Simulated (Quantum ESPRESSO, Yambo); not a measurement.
# BaF2 (1T monolayer): G0W0 with Yambo, start to end, part 2 of 2

Wanted: ground state, empty states, screening and self-energy for BaF2 (1T monolayer).

Quantum ESPRESSO 7.5 and Yambo 5.3.0; PBE and many-body steps on it, plane waves. Known limits of the many-body steps: not at the basis limit.

So far. Step 3 (Bands along the symmetry lines): The gap is 6.181 eV, as in the run before at this level. Step 4 (Empty states on the mesh, 6×6×1 mesh, 388 bands): On this mesh the gap is 6.181 eV.

### Step 5. Conversion and set-up

This step: Yambo 5.3.0; conversion and set-up on PBE with spin-orbit coupling, plane waves, norm-conserving pseudopotentials.

The states are converted to the many-body program's format and the q mesh is built.

Command:

```sh
$ (cd o/x.save; p2y > p2y.log; mv SAVE ../..); yambo > setup.log
```

What it wrote:

```text
 Yambo, version 5.3.0

 [02] CORE Variables Setup
 =========================

  [02.01] Unit cells
  ==================

  Cell kind             :  HCP
  Atoms in the cell     :  Ba  F
  number of Ba atoms    :  1
  number of F  atoms    :  2

  List of atomic masses
  Mass of Ba    :  137.3300
  Mass of F     :  18.99800

  List of atomic coordinates    : [cc]
  Ba1       :   0.00000   0.00000  14.17295  order 1
  F1       : -0.39842E-09   4.6006       16.019      order 2
  F2       :   3.98425   2.30031  12.32669  order 3

  Alat factors          :   7.96850   6.90092  28.34589 [a.u.]
  Direct lattice volume :   1558.74    [a.u.]
  Direct lattice vectors:  A[ 1 ]  A[ 2 ]  A[ 3 ]
   A[ 1 ]:  1.000000  0.000000  0.000000  [iru]
   7.968497  0.000000  0.000000  [cc]
   A[ 2 ]: -0.500000  1.000000  0.000000  [iru]
  -3.984248  6.900921  0.000000  [cc]
   A[ 3 ]:  0.000000  0.000000  1.000000  [iru]
    0.00000   0.00000  28.34589  [cc]

  Recip. lattice volume :  0.159135 [a.u.]
  Recip. lattice vectors:  B[ 1 ]  B[ 2 ]  B[ 3 ]
   B[ 1 ]:  1.000000  0.500000  0.000000  [iku]
   0.788503  0.455243 -0.000000  [cc]
   B[ 2 ]:  0.000000  1.000000  0.000000  [iku]
   0.000000  0.910485  0.000000  [cc]
   B[ 3 ]:  0.000000  0.000000  1.000000  [iku]
   0.000000 -0.000000  0.221661  [cc]

  [02.02] Symmetries
  ==================

  Inversion symmetry    : yes
  Spatial inversion     : yes
  Inversion index       :   7
  K-space Time-reversal : no
  Magnetic symmetries   : no
  Group table correct   : yes
  Symmetries units      :  [cc]

   [S  1]:   1.0000       0.0000       0.0000      0.11713E-18   1.0000       0.0000       0.0000       0.0000       1.0000
   [S  2]:   1.0000       0.0000       0.0000      0.11713E-18  -1.0000       0.0000       0.0000       0.0000      -1.0000
   [S  3]: -0.500000  0.866025  0.000000 -0.866025 -0.500000  0.000000  0.000000  0.000000  1.000000
[...]
[S 11]:  0.500000  0.866025  0.000000  0.866025 -0.500000  0.000000  0.000000  0.000000  1.000000
   [S 12]:  0.500000 -0.866025  0.000000 -0.866025 -0.500000  0.000000  0.000000  0.000000  1.000000

  [02.03] Reciprocal space
  ========================

  nG shells         :   5750
  nG charge         :  128685
  nG WFs            :  19099
  nC WFs            :  16145
  G-vecs. in first 80 shells:  [ Number ]
     1    3    5    7    9   15   27   39   41
    53   65   67   79   81   87   99  111  123
   135  137  149  161  167  179  191  203  215
[...]
803   815   827   839   851   863   875   899
  ...
  Shell energy in first 80 shells:  [ mHa ]
[...]
3785.85      3828.69      3951.53      3952.12      4105.22      4114.65      4123.49      4151.80      4216.06
    4344.60      4473.72      4566.29      4614.83      4630.56      4781.10      4815.10      4891.36      4934.20
[...]
K/Q-points units:
  rlu = crystal or reduced units; cc = cartesian coordinates; iku = interal k-units

  K [1]          [rlu]:  0.000000  0.000000  0.000000
         WF components:  16145
  K [2]          [rlu]:  0.000000  0.166667  0.000000
         WF components:  16057
  K [3]          [rlu]:  0.000000  0.333333  0.000000
         WF components:  16068
  K [4]          [rlu]:  0.000000 -0.500000  0.000000
         WF components:  16072
  K [5]          [rlu]:  0.166667  0.166667  0.000000
         WF components:  16075
  K [6]          [rlu]:  0.166667  0.333333  0.000000
         WF components:  16096
  K [7]          [rlu]:  0.333333  0.333333  0.000000
         WF components:  16071

  [02.05] Energies & Occupations
  ==============================

  [X] === General ===
  [X] Electronic Temperature                        :  0.000000  0.000000 [eV K]
  [X] Bosonic    Temperature                        :  0.000000  0.000000 [eV K]
  [X] Finite Temperature mode                       : no
  [X] El. density                                   :  0.10390E+24 [cm-3]
  [X] Fermi Level                                   : -4.791762 [eV]

  [X] === Gaps and Widths ===
  [X] Conduction Band Min                           :  6.180513 [eV]
  [X] Valence Band Max                              :  0.000000 [eV]
  [X] Filled Bands                                  :  24
  [X] Empty Bands                                   :    25   388
  [X] Direct Gap                                    :  6.180513 [eV]
  [X] Direct Gap localized at k                     :  1
  [X] Indirect Gap                                  :  6.180513 [eV]
  [X] Indirect Gap between kpts                     :  1  1
  [X] Last valence band width                       :  0.119014 [eV]
  [X] 1st conduction band width                     :  1.756973 [eV]

  E @ K [1]:  [eV]
  -23.40371 -23.40371 -18.86989 -18.86989 -18.72054 -18.72054  -9.74581  -9.74581
[...]
occ @ K [1]
[...]
E @ K [2]:  [eV]
[...]
occ @ K [2]
[...]
E @ K [3]:  [eV]
[...]
occ @ K [3]
[...]
E @ K [4]:  [eV]
[...]
occ @ K [4]
[...]
E @ K [5]:  [eV]
[...]
occ @ K [5]
[...]
E @ K [6]:  [eV]
[...]
occ @ K [6]
[...]
E @ K [7]:  [eV]
[...]
occ @ K [7]
[...]
0.000000  0.000000  0.000000  0.000000  0.000000  0.000000  0.000000  0.000000
   0.000000  0.000000  0.000000  0.000000  0.000000  0.000000  0.000000  0.000000

 [03] Transferred momenta grid and indexing
 ==========================================

 IBZ Q-points                                      :   7
 BZ  Q-points                                      :   36

 K/Q-points units:
 rlu = crystal or reduced units; cc = cartesian coordinates; iku = interal k-units

 Q [1]          [rlu]:  0.000000  0.000000  0.000000
 Q [2]          [rlu]:  0.22542E-19  0.16667       0.0000
 Q [3]          [rlu]:  0.45083E-19  0.33333       0.0000
 Q [4]          [rlu]: -0.67625E-19 -0.50000       0.0000
 Q [5]          [rlu]:  0.166667  0.166667  0.000000
 Q [6]          [rlu]:  0.166667  0.333333  0.000000
 Q [7]          [rlu]:  0.333333  0.333333  0.000000

  [03.01] X indexes
  =================

   [03.01.01] Sigma indexes
   ========================

 [06] Game Over & Game summary
```

### Step 6. Screening and self-energy, 6×6×1 mesh, 388 bands, screening to 142.9 eV

Now the one-shot GW correction: screening in the RPA, then the self-energy of the levels asked for.

This step: G0W0 on PBE with spin-orbit coupling, plane waves, norm-conserving pseudopotentials.

gw3.in

```
HF_and_locXC
gw0
dyson
ppa
em1d
rim_cut
rim_w
RandQpts= 3000000
RandGvec= 100 RL
CUTGeo= "slab z"
RandGvecW= 9 RL
EXXRLvcs= 72 Ry
VXCRLvcs= 288 Ry
Chimod= "HARTREE"
% BndsRnXp
 1 | 388 |
%
NGsBlkXp= 10.5 Ry
% LongDrXp
 1 | 1 | 0 |
%
% GbndRnge
 1 | 388 |
%
DysSolver= "n"
ExtendOut
PPAPntXp= 27.21138 eV
% QPkrange
 1 | 1 | 21 | 28 |
%
```

Command:

```sh
$ OMP_NUM_THREADS=1 mpirun -n 4 yambo -F gw3.in -J gw3 -C gw3 > gw3.log
```

What it wrote:

```text
 Yambo, version 5.3.0

 [02] CORE Variables Setup
 =========================

  [... cell, symmetries and grids as in the set-up ...]

  [02.05] Energies & Occupations
  ==============================

  [X] === General ===
  [X] Electronic Temperature                        :  0.000000  0.000000 [eV K]
  [X] Bosonic    Temperature                        :  0.000000  0.000000 [eV K]
  [X] Finite Temperature mode                       : no
  [X] El. density                                   :  0.10390E+24 [cm-3]
  [X] Fermi Level                                   : -4.791762 [eV]

  [X] === Gaps and Widths ===
  [X] Conduction Band Min                           :  6.180513 [eV]
  [X] Valence Band Max                              :  0.000000 [eV]
  [X] Filled Bands                                  :  24
  [X] Empty Bands                                   :    25   388
  [X] Direct Gap                                    :  6.180513 [eV]
  [X] Direct Gap localized at k                     :  1
  [X] Indirect Gap                                  :  6.180513 [eV]
  [X] Indirect Gap between kpts                     :  1  1
  [X] Last valence band width                       :  0.119014 [eV]
  [X] 1st conduction band width                     :  1.756973 [eV]

 [03] Transferred momenta grid and indexing
 ==========================================

 IBZ Q-points                                      :   7
 BZ  Q-points                                      :   36

 K/Q-points units:
 rlu = crystal or reduced units; cc = cartesian coordinates; iku = interal k-units

 Q [1]          [rlu]:  0.000000  0.000000  0.000000
 Q [2]          [rlu]:  0.22542E-19  0.16667       0.0000
 Q [3]          [rlu]:  0.45083E-19  0.33333       0.0000
 Q [4]          [rlu]: -0.67625E-19 -0.50000       0.0000
 Q [5]          [rlu]:  0.166667  0.166667  0.000000
 Q [6]          [rlu]:  0.166667  0.333333  0.000000
 Q [7]          [rlu]:  0.333333  0.333333  0.000000

 [04] Coloumb potential Random Integration (RIM)
 ===============================================

 Performing RIM of v_slab

  [04.01] RIM initialization
  ==========================

  * Diagonal components only detected *

  8 x (sBL volume)        :  0.035363 [a.u.]
  sBZ random points       :  3000000
  Points outside the sBZ  :  24001124
  RL volume               :  0.159135 [a.u.]
  Integrated volume       :  0.159128 [a.u.]

  [04.02] RIM integrals
  =====================

  Gamma point sphere radius             :  0.035631 [a.u.]
  Points outside the sphere             :  2398760
  [Int_sBZ(q=0) 1/q^2]*(Vol_sBZ)^(-1/3) =:  7.425070
                                 should be <:  7.795600

  Summary of Coulomb integrals for non-metallic bands |Q|[au] RIM/Bare

  Q [1] 0.100000E-4 0.952469 * Q [2] 0.151748 0.969489
  Q [5] 0.262834 1.015545 * Q [3] 0.303495 1.017749
  Q [6] 0.401486 1.015738 * Q [4] 0.455243 1.013878
  Q [7] 0.525669 1.010823
  Non-periodic chartesian directions : none
  Optical renormalization            :  28.34589 [au]
  Polarizability dimension           : length

 [05] Coloumb potential CutOffslab
 =================================

 Cut directionsZ
 Slab Cutoff:Z
 Symmetry test passed : yes

 [06] Dipoles
 ============

  [06.01] Setup: observables and procedures
  =========================================

  [WARNING] [x,Vnl] slows the Dipoles computation. To neglect it rename the ns.kb_pp file

 [07] Dynamic Dielectric Matrix (PPA)
 ====================================

 [WR./gw3//ndb.pp]---------------------------------------------------------------
  Brillouin Zone Q/K grids (IBZ/BZ)                :    7   36    7   36
  RL vectors                                       :  19113 [WF]
  Coulomb cutoff potential                         : slab z
  Electronic Temperature                           :  0.000000 [K]
  Bosonic    Temperature                           :  0.000000 [K]
  PPA    diel. fun.  energies                      : Perdew, Burke & Ernzerhof(X)+Perdew, Burke & Ernzerhof(C)
  wavefunctions                                    : Perdew, Burke & Ernzerhof(X)+Perdew, Burke & Ernzerhof(C)
  Global Gauge                                     : length
  X matrix size                                    :   827
  X band range                                     :     1   388
  X e/h energy range                               : -1.000000 -1.000000 [eV]
  X Time ordering                                  : R
  X Hxc Kernel                                     : HARTREE
  X Drude frequency                                :  0.000000  0.000000
  X poles                                          :  100.0000 [o/o]
  RL vectors in the sum                            :  19113
  [r,Vnl] included                                 : yes
  Field direction                                  :  0.707107E-5  0.707107E-5   0.00000
  BZ energy Double Grid                            : no
  BZ energy DbGd points                            : 0
  BZ Q point size factor                           : -1.000000
  X Optical Averaged directions                    : none

 [08] Local Exchange-Correlation + Non-Local Fock
 ================================================

 [VXC] Plane waves :  128685
 [EXS] Plane waves :  16169

 QP @ state[ 1 ] K range:  1  1
 QP @ state[ 1 ] b range:  21  28

 [xc] Functional : Perdew, Burke & Ernzerhof(X)+Perdew, Burke & Ernzerhof(C)
 [xc] LIBXC used to calculate xc functional
  PP Number of Atomic Species                      :  2
  NLCC RL compoments                               :  128685
  PP Number of Atomic Species                      :  2
  NLCC RL compoments                               :  128685

 [xc] E_xc :  -13.08727 [Ha]
      E_xc :  -26.17453 [Ry]

  Local XC kind (lXC) : Perdew, Burke & Ernzerhof(X)+Perdew, Burke & Ernzerhof(C)
  Non-Local XC kind (nlXC) : Hartree-Fock

  Corrections @ K [1] :  [eV]
 <21|nlXC|21> = -29.31464  0.13548E-17 <21|lXC|21> = -21.85640 -0.495158E-8
 <22|nlXC|22> = -29.31464  0.18760E-16 <22|lXC|22> = -21.85640  0.751071E-8
 <23|nlXC|23> = -29.16502 -0.21185E-17 <23|lXC|23> = -21.82716  0.277778E-5
 <24|nlXC|24> = -29.16502 -0.43187E-17 <24|lXC|24> = -21.82718 -0.277779E-5
 <25|nlXC|25> = -1.797194  0.13268E-18 <25|lXC|25> = -4.544708  0.360435E-6
 <26|nlXC|26> = -1.797194 -0.68749E-19 <26|lXC|26> = -4.544711 -0.387867E-6
 <27|nlXC|27> = -1.242719  0.62165E-19 <27|lXC|27> = -3.044790 -0.108042E-5
 <28|nlXC|28> = -1.242719  0.36994E-19 <28|lXC|28> = -3.044791  0.923690E-6

 [09] Dyson equation: Newton solver
 ==================================

  [09.01] RIM-W interpolation
  ===========================

  [WARNING] RIM-W works only for 2D semiconductors with slab cutoff
  Found compatible q grid: 2D
  q_min[ 1 ]:  0.16667      0.13897E-11   0.0000     [rlu]
   0.166667  0.083333  0.000000 [iku]
  q_min[ 2 ]:  0.22542E-19  0.16667       0.0000     [rlu]
   0.22542E-19  0.16667       0.0000     [iku]
  G-vectors :   9
  G-vectors loaded:   61
  Number of interpolated frequencies:  2

  Evaluating coefficients q = 0
  Evaluating coefficients q = 0

  [09.02] RIM-W integrals
  =======================

  8 x (sBL volume)        :  0.035363 [a.u.]
  sBZ random points       :  3000000
  Points outside the sBZ  :  24001124
  RL volume               :  0.159135 [a.u.]
  Integrated volume       :  0.159128 [a.u.]

  [09.03] RIM integrals
  =====================

  Comparison between head Wc = W - v averages: < Wc > [au] RIM-W/RIM

   < -Wc [Q = 1] > 0.655177E-2 0.312852E-5 * < -Wc [Q = 2] > 0.001941 0.001880
   < -Wc [Q = 3] > 0.437765E-3 0.432031E-3 * < -Wc [Q = 4] > 0.161053E-3 0.159778E-3
   < -Wc [Q = 5] > 0.611400E-3 0.602421E-3 * < -Wc [Q = 6] > 0.220982E-3 0.219083E-3
   < -Wc [Q = 7] > 0.110002E-3 0.109377E-3

  Comparison between head Wc = W - v averages: < Wc > [au] RIM-W/RIM

   < -Wc [G = 1,G`=0] > 0.655177E-2 0.312852E-5 * < -Wc [G = 2,G`=0] >-0.773923E-3  0.00000
   < -Wc [G = 3,G`=0] >-0.773857E-3  0.00000 * < -Wc [G = 4,G`=0] > 0.479913E-4  0.00000
   < -Wc [G = 5,G`=0] > 0.479826E-4  0.00000 * < -Wc [G = 6,G`=0] >-0.156714E-4  0.00000
   < -Wc [G = 7,G`=0] >-0.156582E-4  0.00000 * < -Wc [G = 8,G`=0] >-0.206539E-5  0.00000
   < -Wc [G = 9,G`=0] >-0.206702E-5  0.00000

 [10] G0W0 (W PPA)
 =================

 [  GW  ] Bands range     :     1   388
 [GW/PPA] G damping       :  0.100000 [eV]

 QP @ state[ 1 ] K range:  1  1
 QP @ state[ 1 ] b range:  21  28

  Sc/G bands                                       :     1   388
  Sc/G damping                                     :  0.100000 ev
  Sc bands terminator                              : no
  Sx RL components                                 :  16169

  QP @ state[ 1 ] K range                          :  1  1
  QP @ state[ 1 ] b range                          :  21  28
  GF energies kind                                 : Perdew, Burke & Ernzerhof(X)+Perdew, Burke & Ernzerhof(C)
  GF WF`s kind                                     : Perdew, Burke & Ernzerhof(X)+Perdew, Burke & Ernzerhof(C)
  Xs energies kind                                 : Perdew, Burke & Ernzerhof(X)+Perdew, Burke & Ernzerhof(C)
  Xs WF`s kind                                     : Perdew, Burke & Ernzerhof(X)+Perdew, Burke & Ernzerhof(C)

 [14] Game Over & Game summary
```

This step gave:

| Quantity | Value |
| --- | --- |
| G0W0 gap on the points computed | 9.706 eV |
| starting gap on the mesh | 6.181 eV |
| k of the valence top | 0, 0, 0 |
| k of the conduction bottom | 0, 0, 0 |
| least direct G0W0 gap on the computed points | 9.706 eV |
| Z at the valence top | 0.8080 |
| Z at the conduction bottom | 0.9358 |

The gap on the mesh goes from 6.18 eV to 9.71 eV, a correction of +3.53 eV.

Limits: finite bands, cutoff and mesh. v1 is the top filled band, c1 the lowest empty one. The levels before and after the correction (eV, zero at the valence-band top of each column):

```
           conduction bottom  valence top
Kohn-Sham               6.18         0.00
     G0W0               9.71         0.00
```

|  | level | energy (eV) |
| --- | --- | --- |
| Kohn-Sham | Γ v4-v3 | -0.117 |
| Kohn-Sham | Γ v2-v1 | 0.000 |
| Kohn-Sham | Γ c1-c2 | 6.181 |
| Kohn-Sham | Γ c3-c4 | 7.209 |
| G0W0 | Γ v4-v3 | -0.137 |
| G0W0 | Γ v2-v1 | 0.000 |
| G0W0 | Γ c1-c2 | 9.706 |
| G0W0 | Γ c3-c4 | 10.415 |

### Step 7. Where the time went

Times are wall times on the hardware named with each run, good to a factor of about two.

```csv
step,time,memory (GiB)
ground state,58 s,1.4
bands along the symmetry lines,49 s,0.89
empty states on the mesh,5.8 min,4.4
```

### Step 8. Outcome

| Item | Value |
| --- | --- |
| PBE gap | 6.18 eV, direct |
| G0W0 gap on the mesh | 9.71 eV |
| GW settings | 6×6×1 mesh, 388 bands, screening to 142.9 eV, Godby-Needs plasmon pole |
| known limits | not at the basis limit |

What this shows: G0W0 moves the gap on the mesh from 6.18 eV to 9.71 eV (+3.53 eV), with Z of 0.81 and 0.94 at the edges. Only 1 of the mesh's irreducible points was corrected, so a valley elsewhere could overtake. The dearest step here is «screening and self-energy». Bands and cutoff are finite, so the gap is not at the basis limit. The miss can reach some tenths of an eV and take either sign; the mesh is an error of its own. In the G0W0 run levels were corrected at 1 k point alone, so a gap called «on the mesh» is the least over those, and an edge elsewhere would be missed.

[Paths, hosts, dates, memory and timing lines, banners, echoed tables and standing remarks are left out of the program output.]

[Logs are printed without paths, hosts, clocks, repeated set-up lines and the standing remarks that a program may print on its own settings, such as how far it seeks lower states.]

[Runs of the session that timed out or met a known fault of the program may be left out.]

[Hosts, paths, dates, database ids (printed as entryN), source tags and the programs' standing remarks are cut or masked in the printed files.]
